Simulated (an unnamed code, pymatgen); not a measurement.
# An unknown phase: cell and symmetry from its lines

The list is the powder pattern of one crystalline phase, taken with Cu Kα1 X-rays, λ = 1.54056 Å. It contains Mo and H.

Calculated pattern (pymatgen): kinematic powder X-ray diffraction, neutral independent atoms without anomalous dispersion, Lorentz-polarisation factor of an unpolarised beam without monochromator, isotropic B of 0.86 Å² (Mo) and 1.75 Å² (H). Listed are lines of intensity 0.5 or more between 5° and 120°.

```
 2θ (°)      I
 35.333  100.0
 41.027   45.5
 59.416   29.0
 71.059   31.0
 74.740    8.6
 88.992    4.1
 99.590   13.1
103.179   12.4
118.268   12.1
```

**Task.** Index the lines, give the cell and say what the absences tell of the space group.

Take 1/d² = (2 sin θ/λ)² for each line. The values are whole multiples N of one number, 0.051742 Å⁻², so the metric is cubic with N = h² + k² + l².

```
 2θ (°)  1/d² (Å⁻²)   N  hkl  a = d√N (Å)
 35.333     0.15522   3  111       4.3963
 41.027     0.20697   4  200       4.3962
 59.416     0.41393   8  220       4.3962
 71.059     0.56916  11  311       4.3962
 74.740     0.62090  12  222       4.3962
 88.992     0.82787  16  400       4.3962
 99.590     0.98309  19  331       4.3962
103.179     1.03483  20  420       4.3962
118.268     1.24180  24  422       4.3962
```

Cell: a = 4.3962 Å; volume 85.0 Å³.

All indices obey h, k, l all odd or all even, so the lattice is face-centred (F). The space group sets no further condition on zones or rows. Absences alone leave F23, Fm-3, F432, F-43m and Fm-3m; intensities must choose among them.

The lines alone don't give the cell's content. In the model, 4 formula units of MoH2 fill the cell, 7.1 Å³ a site, density 7.66 g/cm³.

The structure behind the pattern is MoH2 in Fm-3m (no. 225):

| site | atom | x | y | z |
| --- | --- | --- | --- | --- |
| 4a | Mo | 0 | 0 | 0 |
| 8c | H | 1/4 | 1/4 | 3/4 |

The structure is made up (other elements in a known structure type) and was relaxed with DFT (r2SCAN) in that symmetry; it need not be stable.

What the underlying runs cost (MoH2), all on 4 threads of Arm Neoverse V2, shared host:

| program | run | level | atoms | k-mesh | cutoff | wall time |
| --- | --- | --- | --- | --- | --- | --- |
| pymatgen | X-ray powder pattern | – | – | – | – | 1.2 s |
| unnamed code | cell relaxation | r2SCAN | 3 | 10×10×10 | 500 eV | 2.3 s |

[Logs are printed without paths, hosts, clocks, repeated set-up lines and the standing remarks that a program may print on its own settings, such as how far it seeks lower states.]

[A formula made up here can match a known compound.]
